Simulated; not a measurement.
# Width of the Cr t₂g bands and the ratio U/W in non-magnetic cubic KCrF₃ from three hopping integrals

## What is wanted

Anyone setting up a Hubbard-type model of a transition-metal fluoride needs to know how the interaction U on one metal site compares with the bandwidth W that electrons gain by hopping. The question here is whether three hopping integrals suffice for W in KCrF₃, and what U/W follows.

The system is a model cell: the ideal cubic perovskite (Pm-3m, five atoms), relaxed in the local-density approximation (LDA) without spin polarisation and then expanded by 3% in volume. Real KCrF₃ contains high-spin Cr²⁺ and is known for its Jahn–Teller distortion, so the cell is a reference point and not a description of a sample.

## The model

With one orbital of a given kind on each Cr site, the Bloch sum gives

$$\varepsilon(\mathbf k)=\varepsilon_0+\sum_{\mathbf R}t(\mathbf R)\,e^{i\mathbf k\cdot\mathbf R}.$$

For the xy orbital, we keep the four neighbours along x and y, the two along z and the four along the diagonals of the xy plane:

$$\varepsilon_{xy}=\varepsilon_0+2t_1(\cos k_xa+\cos k_ya)+2t_z\cos k_za+4t_2\cos k_xa\cos k_ya .$$

The yz and zx bands follow by permutation. All longer hoppings are dropped; this is the approximation to be tested. Hoppings between different t₂g orbitals enter with products of two sines and vanish at Γ, X, M and R, where every cosine is ±1.

The main hopping $t_1$ runs through the fluorine p orbital and is of order $-t_{pd\pi}^2/\Delta$, with $\Delta$ the energy of the d level above the p level. Its negative sign, shared by the weak $t_z$, puts the bottom of the band at Γ and the top at R.

| quantity | symbol | value | unit | origin |
| --- | --- | --- | --- | --- |
| on-site level, from the Fermi level | $\varepsilon_0$ | −0.1680 | eV | computed [1] |
| hopping of an xy orbital to the next site along x or y (ddπ) | $t_1$ | −0.1658 | eV | computed [1] |
| hopping of an xy orbital to the next site along z (ddδ) | $t_z$ | −0.00610 | eV | computed [1] |
| hopping of an xy orbital along the diagonal of its own plane | $t_2$ | −0.01700 | eV | computed [1] |
| constrained-RPA U of the t₂g shell | $U$ | 6.64 | eV | computed [1] |

[1] Computed: unnamed code, constrained RPA on LDA, plane waves, PAW.

## The levels

Energies are counted from the Fermi level. At Γ all three orbitals are degenerate:

$$E_\Gamma=\varepsilon_0+4t_1+2t_z+4t_2$$
$$=-0.1680-4(0.1658)-2(0.00610)-4(0.01700)=-0.9114\ \text{eV}.$$

At X = (π,0,0)/a the yz orbital has only its weak out-of-plane hopping reversed:

$$E_X^{yz}=\varepsilon_0+4t_1-2t_z+4t_2$$
$$=-0.1680-4(0.1658)+2(0.00610)-4(0.01700)=-0.8870\ \text{eV}.$$

For xy and zx at X the two $t_1$ terms cancel:

$$E_X^{xy}=\varepsilon_0+2t_z-4t_2$$
$$=-0.1680-2(0.00610)+4(0.01700)=-0.1122\ \text{eV}.$$

At M = (π,π,0)/a the xy orbital has both $t_1$ terms reversed:

$$E_M^{xy}=\varepsilon_0-4t_1+2t_z+4t_2$$
$$=-0.1680+4(0.1658)-2(0.00610)-4(0.01700)=0.4150\ \text{eV}.$$

The other two orbitals at M lie at $\varepsilon_0-2t_z-4t_2$, close to the twofold level at X, and do not affect the width. At R the three orbitals are again degenerate:

$$E_R=\varepsilon_0-4t_1-2t_z+4t_2$$
$$=-0.1680+4(0.1658)+2(0.00610)-4(0.01700)=0.4394\ \text{eV}.$$

## Width and ratio

The diagonal hopping $t_2$ contributes equally at Γ and R and drops out of the difference:

$$W=E_R-E_\Gamma=-8t_1-4t_z=0.4394+0.9114=1.351\ \text{eV}.$$

The ratio is then

$$\frac{U}{W}=\frac{6.64\ \text{eV}}{1.351\ \text{eV}}=4.91 .$$

## What the dropped hoppings should do

The same calculation lists longer hoppings of an xy orbital to its own kind. The table gives the four largest; two more in the list, of about 0.5 meV or less, are not shown.

hoppings of an xy orbital to its own kind that the model leaves out, as far as the run's list of twelve distinct elements holds them (steps in lattice constants: two in the plane, one along z) (computed: unnamed code, constrained RPA on LDA, plane waves, PAW):

| step | t (eV) |
| --- | --- |
| (2, 0, 0) | 0.00300 |
| (1, 0, 1) | −0.00230 |
| (1, 1, 1) | −0.00160 |
| (2, 1, 0) | −0.00130 |

Counting equivalent neighbours, and using $\cos 2k_ia=1$ at the four points, they add to the xy level

$$\delta\varepsilon=4t_{200}+4t_{101}(c_x+c_y)c_z+8t_{111}c_xc_yc_z+4t_{210}(c_x+c_y),$$

where $c_i=\cos k_ia$. This lowers the level at Γ by about 0.03 eV and raises the other four worked levels by 0.02 to 0.03 eV. The width should grow by $-16(t_{111}+t_{210})$, about 0.05 eV.

## Comparison

The reference is the set of Kohn–Sham levels solved directly in the same LDA calculation. Since the hoppings were projected from these very bands, the comparison tests only the truncation, not LDA.

| quantity | estimate | reference | unit | estimate less reference |
| --- | --- | --- | --- | --- |
| Γ, against the Kohn-Sham level solved directly | −0.9114 | −0.9428 (a) | eV | +0.031 |
| X, single level | −0.8870 | −0.8579 (a) | eV | −0.029 |
| X, twofold level | −0.1122 | −0.09050 (a) | eV | −0.0217 |
| M, single level | 0.4150 | 0.4378 (a) | eV | −0.023 |
| R | 0.4394 | 0.4589 (a) | eV | −0.019 |
| width R − Γ | 1.351 | 1.402 (a) | eV | −0.051 (−3.6 %) |

(a) Full calculation, as in [1].

The model width is 3.6% too small. The listed hoppings account for nearly all of this and reproduce the sign of the miss at every level. What remains is at most about 5 meV per level. One of the weaker hoppings not shown, two steps along the diagonal of the orbital's plane, lowers all five levels by about 2 meV and so closes part of this gap everywhere except at R.

The model does worse on the weak dispersion of the yz band from Γ to X. It gives $-4t_z$, about 0.024 eV, against about 0.085 eV from the reference levels in the table. The missing part is mostly $-16(t_{101}+t_{111})$, about 0.06 eV. The band is still nearly flat on the scale of W, but $t_z$ alone does not tell how flat.

## The answer and its doubt

The three hoppings are enough for the width to within 4%, and $t_2$ even drops out of it. U/W is about 5, and the directly solved width would lower it only to about 4.7. A further doubt lies in U, which belongs to this choice of orbitals and energy window; if another choice changes U, the ratio moves in proportion.

Interaction therefore dominates over hopping in this cell, and its non-magnetic band picture should not be trusted as a ground state. The ratio alone does not establish a Mott insulator, because filling, Hund coupling and orbital degeneracy also count.

For the real compound the restriction to t₂g is the more serious limit. Without spin polarisation all four d electrons of Cr²⁺ occupy the t₂g bands, whereas in the high-spin ion one of them sits in an e_g orbital and drives the distortion.

## What would do better

A better width within this cell needs only $t_{111}$ and $t_{210}$ added. A model of the material needs a spin-polarised relaxation of the distorted structure, all five d orbitals, and U and the Hund coupling computed for that same set. Photoemission and optical absorption could then test the resulting spectrum and gap.

## Rule of thumb

For t₂g bands in an ideal cubic perovskite, take $W\approx 8|t_1|$. Here that falls about 5% below the directly solved width. It presumes that hopping through the anion dominates and that the metal–anion–metal bonds are straight and equal; tilted or Jahn–Teller-distorted octahedra need their own hoppings.

Measured cost: 34 s on 4 threads of Arm Neoverse V2, shared host (SCF and constrained RPA, LDA, KCrF3, 5 atoms, k-mesh 8×8×8, cutoff 420 eV, screening k-mesh 4×4×4).
